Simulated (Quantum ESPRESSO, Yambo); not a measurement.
# InS (GaSe-type monolayer): G0W0 with Yambo, start to end, part 3 of 3

Aim: the G0W0 gap of InS (GaSe-type monolayer) on PBE, step by step.

Quantum ESPRESSO 7.5 and Yambo 5.3.0; PBE and many-body steps on it, plane waves. Known limits of the many-body steps: not at the basis limit; no spin-orbit coupling.

So far. Step 3 (Bands along the symmetry lines): The gap is 1.650 eV, +0.002 eV from the run before at this level. Step 4 (Empty states on the mesh, 6×6×1 mesh, 164 bands): On this mesh the gap is 1.649 eV.

## (6) Screening and self-energy, 6×6×1 mesh, 164 bands, screening to 108.8 eV

Now the one-shot GW correction: screening in the RPA, then the self-energy of the levels asked for.

This step: G0W0 on PBE, plane waves, norm-conserving pseudopotentials.

Contents of gw1.in:

```
HF_and_locXC
gw0
dyson
ppa
em1d
rim_cut
rim_w
RandQpts= 3000000
RandGvec= 100 RL
CUTGeo= "slab z"
RandGvecW= 9 RL
EXXRLvcs= 80 Ry
VXCRLvcs= 320 Ry
Chimod= "HARTREE"
% BndsRnXp
 1 | 164 |
%
NGsBlkXp= 8 Ry
% LongDrXp
 1 | 1 | 0 |
%
% GbndRnge
 1 | 164 |
%
DysSolver= "n"
ExtendOut
PPAPntXp= 27.21138 eV
% QPkrange
 2 | 2 | 26 | 29 |
 1 | 1 | 26 | 29 |
%
```

Launch:

```sh
$ OMP_NUM_THREADS=1 mpirun -n 4 yambo -F gw1.in -J gw1 -C gw1 > gw1.log
```

What it wrote:

```text
 Yambo, version 5.3.0

 [02] CORE Variables Setup
 =========================

  [... cell, symmetries and grids as in the set-up ...]

  [02.05] Energies & Occupations
  ==============================

  [X] === General ===
  [X] Electronic Temperature                        :  0.000000  0.000000 [eV K]
  [X] Bosonic    Temperature                        :  0.000000  0.000000 [eV K]
  [X] Finite Temperature mode                       : no
  [X] El. density                                   :  0.21314E+24 [cm-3]
  [X] Fermi Level                                   : -0.763718 [eV]

  [X] === Gaps and Widths ===
  [X] Conduction Band Min                           :  1.648686 [eV]
  [X] Valence Band Max                              :  0.000000 [eV]
  [X] Filled Bands                                  :  27
  [X] Empty Bands                                   :   28  164
  [X] Direct Gap                                    :  1.731733 [eV]
  [X] Direct Gap localized at k                     :  1
  [X] Indirect Gap                                  :  1.648686 [eV]
  [X] Indirect Gap between kpts                     :  2  1
  [X] Last valence band width                       :  0.897622 [eV]
  [X] 1st conduction band width                     :  1.448484 [eV]

 [03] Transferred momenta grid and indexing
 ==========================================

 IBZ Q-points                                      :   7
 BZ  Q-points                                      :   36

 K/Q-points units:
 rlu = crystal or reduced units; cc = cartesian coordinates; iku = interal k-units

 Q [1]          [rlu]:  0.000000  0.000000  0.000000
 Q [2]          [rlu]:  0.37578E-17  0.16667       0.0000
 Q [3]          [rlu]:  0.75155E-17  0.33333       0.0000
 Q [4]          [rlu]: -0.11273E-16 -0.50000       0.0000
 Q [5]          [rlu]:  0.166667  0.166667  0.000000
 Q [6]          [rlu]:  0.166667  0.333333  0.000000
 Q [7]          [rlu]:  0.333333  0.333333  0.000000

 [04] Coloumb potential Random Integration (RIM)
 ===============================================

 Performing RIM of v_slab

  [04.01] RIM initialization
  ==========================

  * Diagonal components only detected *

  8 x (sBL volume)        :  0.032240 [a.u.]
  sBZ random points       :  3000000
  Points outside the sBZ  :  24001124
  RL volume               :  0.145081 [a.u.]
  Integrated volume       :  0.145074 [a.u.]

  [04.02] RIM integrals
  =====================

  Gamma point sphere radius             :  0.038290 [a.u.]
  Points outside the sphere             :  2398760
  [Int_sBZ(q=0) 1/q^2]*(Vol_sBZ)^(-1/3) =:  7.602392
                                 should be <:  7.795600

  Summary of Coulomb integrals for non-metallic bands |Q|[au] RIM/Bare

  Q [1] 0.100000E-4 0.975216 * Q [2] 0.163070 1.057088
  Q [5] 0.282446 1.038756 * Q [3] 0.326141 1.031479
  Q [6] 0.431444 1.019455 * Q [4] 0.489211 1.015663
  Q [7] 0.564893 1.011496
  Non-periodic chartesian directions : none
  Optical renormalization            :  35.90480 [au]
  Polarizability dimension           : length

 [05] Coloumb potential CutOffslab
 =================================

 Cut directionsZ
 Slab Cutoff:Z
 Symmetry test passed : yes

 [06] Dipoles
 ============

  [06.01] Setup: observables and procedures
  =========================================

  [WARNING] [x,Vnl] slows the Dipoles computation. To neglect it rename the ns.kb_pp file

 [07] Dynamic Dielectric Matrix (PPA)
 ====================================

 [WR./gw1//ndb.pp]---------------------------------------------------------------
  Brillouin Zone Q/K grids (IBZ/BZ)                :    7   36    7   36
  RL vectors                                       :  24829 [WF]
  Coulomb cutoff potential                         : slab z
  Electronic Temperature                           :  0.000000 [K]
  Bosonic    Temperature                           :  0.000000 [K]
  PPA    diel. fun.  energies                      : Perdew, Burke & Ernzerhof(X)+Perdew, Burke & Ernzerhof(C)
  wavefunctions                                    : Perdew, Burke & Ernzerhof(X)+Perdew, Burke & Ernzerhof(C)
  Global Gauge                                     : length
  X matrix size                                    :   675
  X band range                                     :    1  164
  X e/h energy range                               : -1.000000 -1.000000 [eV]
  X Time ordering                                  : R
  X Hxc Kernel                                     : HARTREE
  X Drude frequency                                :  0.000000  0.000000
  X poles                                          :  100.0000 [o/o]
  RL vectors in the sum                            :  24829
  [r,Vnl] included                                 : yes
  Field direction                                  :  0.707107E-5  0.707107E-5   0.00000
  BZ energy Double Grid                            : no
  BZ energy DbGd points                            : 0
  BZ Q point size factor                           : -1.000000
  X Optical Averaged directions                    : none

 [08] Local Exchange-Correlation + Non-Local Fock
 ================================================

 [VXC] Plane waves :  165325
 [EXS] Plane waves :  20647

 QP @ state[ 1 ] K range:  1  2
 QP @ state[ 1 ] b range:  26  29

 [xc] Functional : Perdew, Burke & Ernzerhof(X)+Perdew, Burke & Ernzerhof(C)
 [xc] LIBXC used to calculate xc functional
  PP Number of Atomic Species                      :  2
  NLCC RL compoments                               :  165325
  PP Number of Atomic Species                      :  2
  NLCC RL compoments                               :  165325

 [xc] E_xc :  -37.45069 [Ha]
      E_xc :  -74.90137 [Ry]

  Local XC kind (lXC) : Perdew, Burke & Ernzerhof(X)+Perdew, Burke & Ernzerhof(C)
  Non-Local XC kind (nlXC) : Hartree-Fock

  Corrections @ K [1] :  [eV]
 <26|nlXC|26> = -16.45805  0.14828E-16 <26|lXC|26> = -13.70790  0.94408E-16
 <27|nlXC|27> = -14.28821  0.35116E-17 <27|lXC|27> = -11.98124 -0.47204E-16
 <28|nlXC|28> = -8.186697 -0.96255E-18 <28|lXC|28> = -11.59709 -0.18882E-15
 <29|nlXC|29> = -6.613069 -0.13518E-17 <29|lXC|29> = -10.67831  0.18882E-15

  Corrections @ K [2] :  [eV]
 <26|nlXC|26> = -16.35699 -0.13430E-17 <26|lXC|26> = -13.51264 -0.40841E-33
 <27|nlXC|27> = -14.48339 -0.21528E-17 <27|lXC|27> = -12.20120 -0.37763E-15
 <28|nlXC|28> = -8.684282  0.88378E-18 <28|lXC|28> = -12.40602  0.18882E-15
 <29|nlXC|29> = -6.408491 -0.10630E-18 <29|lXC|29> = -10.64411 -0.18882E-15

 [09] Dyson equation: Newton solver
 ==================================

  [09.01] RIM-W interpolation
  ===========================

  [WARNING] RIM-W works only for 2D semiconductors with slab cutoff
  Found compatible q grid: 2D
  q_min[ 1 ]:  0.16667      0.26347E-11   0.0000     [rlu]
   0.166667  0.083333  0.000000 [iku]
  q_min[ 2 ]:  0.37578E-17  0.16667       0.0000     [rlu]
   0.49045E-11  0.16667       0.0000     [iku]
  G-vectors :   9
  G-vectors loaded:   63
  Number of interpolated frequencies:  2

  Evaluating coefficients q = 0
  Evaluating coefficients q = 0

  [09.02] RIM-W integrals
  =======================

  8 x (sBL volume)        :  0.032240 [a.u.]
  sBZ random points       :  3000000
  Points outside the sBZ  :  24001124
  RL volume               :  0.145081 [a.u.]
  Integrated volume       :  0.145074 [a.u.]

  [09.03] RIM integrals
  =====================

  Comparison between head Wc = W - v averages: < Wc > [au] RIM-W/RIM

   < -Wc [Q = 1] > 0.257306E-1 0.264168E-4 * < -Wc [Q = 2] > 0.004167 0.004002
   < -Wc [Q = 3] > 0.774046E-3 0.760647E-3 * < -Wc [Q = 4] > 0.270959E-3 0.268281E-3
   < -Wc [Q = 5] > 0.001117 0.001095 * < -Wc [Q = 6] > 0.381938E-3 0.378538E-3
   < -Wc [Q = 7] > 0.187641E-3 0.186782E-3

  Comparison between head Wc = W - v averages: < Wc > [au] RIM-W/RIM

   < -Wc [G = 1,G`=0] > 0.257306E-1 0.264168E-4 * < -Wc [G = 2,G`=0] >-0.001917 0.000000
   < -Wc [G = 3,G`=0] >-0.001917 0.000000 * < -Wc [G = 4,G`=0] >-0.543131E-4  0.00000
   < -Wc [G = 5,G`=0] >-0.543131E-4  0.00000 * < -Wc [G = 6,G`=0] > 0.183647E-3  0.00000
   < -Wc [G = 7,G`=0] > 0.183647E-3  0.00000 * < -Wc [G = 8,G`=0] >-0.220753E-4  0.00000
   < -Wc [G = 9,G`=0] >-0.220753E-4  0.00000

 [10] G0W0 (W PPA)
 =================

 [  GW  ] Bands range     :    1  164
 [GW/PPA] G damping       :  0.100000 [eV]

 QP @ state[ 1 ] K range:  1  2
 QP @ state[ 1 ] b range:  26  29

  Sc/G bands                                       :    1  164
  Sc/G damping                                     :  0.100000 ev
  Sc bands terminator                              : no
  Sx RL components                                 :  20647

  QP @ state[ 1 ] K range                          :  1  2
  QP @ state[ 1 ] b range                          :  26  29
  GF energies kind                                 : Perdew, Burke & Ernzerhof(X)+Perdew, Burke & Ernzerhof(C)
  GF WF`s kind                                     : Perdew, Burke & Ernzerhof(X)+Perdew, Burke & Ernzerhof(C)
  Xs energies kind                                 : Perdew, Burke & Ernzerhof(X)+Perdew, Burke & Ernzerhof(C)
  Xs WF`s kind                                     : Perdew, Burke & Ernzerhof(X)+Perdew, Burke & Ernzerhof(C)

 [14] Game Over & Game summary
```

Hardware: 4 MPI ranks of Arm Neoverse V1, shared host.

This step gave:

* G0W0 gap on the points computed: 3.207 eV
* starting gap on the mesh: 1.649 eV
* k of the valence top: 0, 0.1667, 0
* k of the conduction bottom: 0, 0, 0
* least direct G0W0 gap on the computed points: 3.305 eV
* Z at the valence top: 0.7719
* Z at the conduction bottom: 0.7896

The gap on the mesh goes from 1.65 eV to 3.21 eV, a correction of +1.56 eV.

Limits: finite bands, cutoff and mesh; no spin-orbit coupling. v1 is the top filled band, c1 the lowest empty one. The levels before and after the correction (eV, zero at the valence-band top of each column):

```tsv
	conduction bottom	valence top
Kohn-Sham	1.65	0.00
G0W0	3.21	0.00
```

```tsv
	level	energy (eV)
Kohn-Sham	Γ v2	-0.777
Kohn-Sham	Γ v1	-0.083
Kohn-Sham	Γ c1	1.649
Kohn-Sham	Γ c2	3.080
Kohn-Sham	(0 0.167 0) v2	-1.023
Kohn-Sham	(0 0.167 0) v1	0.000
Kohn-Sham	(0 0.167 0) c1	2.501
Kohn-Sham	(0 0.167 0) c2	3.768
G0W0	Γ v2	-0.679
G0W0	Γ v1	-0.098
G0W0	Γ c1	3.207
G0W0	Γ c2	4.663
G0W0	(0 0.167 0) v2	-0.952
G0W0	(0 0.167 0) v1	0.000
G0W0	(0 0.167 0) c1	4.173
G0W0	(0 0.167 0) c2	5.365
```

## (7) Where the time went

Times are wall times on the hardware named with each run, good to a factor of about two.

```tsv
step	time	memory (GiB)
ground state	56 s	0.93
bands along the symmetry lines	35 s	0.71
empty states on the mesh	97 s	1.6
```

## (8) What came out

| Quantity | Value |
| --- | --- |
| PBE gap | 1.65 eV, indirect |
| G0W0 gap on the mesh | 3.21 eV |
| GW settings | 6×6×1 mesh, 164 bands, screening to 108.8 eV, Godby-Needs plasmon pole |
| known limits | not at the basis limit; no spin-orbit coupling |

**Reading.** G0W0 moves the gap on the mesh from 1.65 eV to 3.21 eV (+1.56 eV), with Z of 0.77 and 0.79 at the edges. Only 2 of the mesh's irreducible points were corrected, so a valley elsewhere could overtake. The dearest step here is «screening and self-energy». Bands and cutoff are finite, so the gap is not at the basis limit. The miss can reach some tenths of an eV and take either sign; the mesh is an error of its own. In the G0W0 run levels were corrected at 2 k points alone, so a gap called «on the mesh» is the least over those, and an edge elsewhere would be missed. The many-body steps are scalar-relativistic: spin-orbit coupling is not in them.

[Paths, hosts, dates, memory and timing lines, banners, echoed tables and standing remarks are left out of the program output.]

[Logs are printed without paths, hosts, clocks, repeated set-up lines and the standing remarks that a program may print on its own settings, such as how far it seeks lower states.]

[Runs of the session that timed out or met a known fault of the program may be left out.]

[Hosts, paths, dates, database ids (printed as entryN), source tags and the programs' standing remarks are cut or masked in the printed files.]
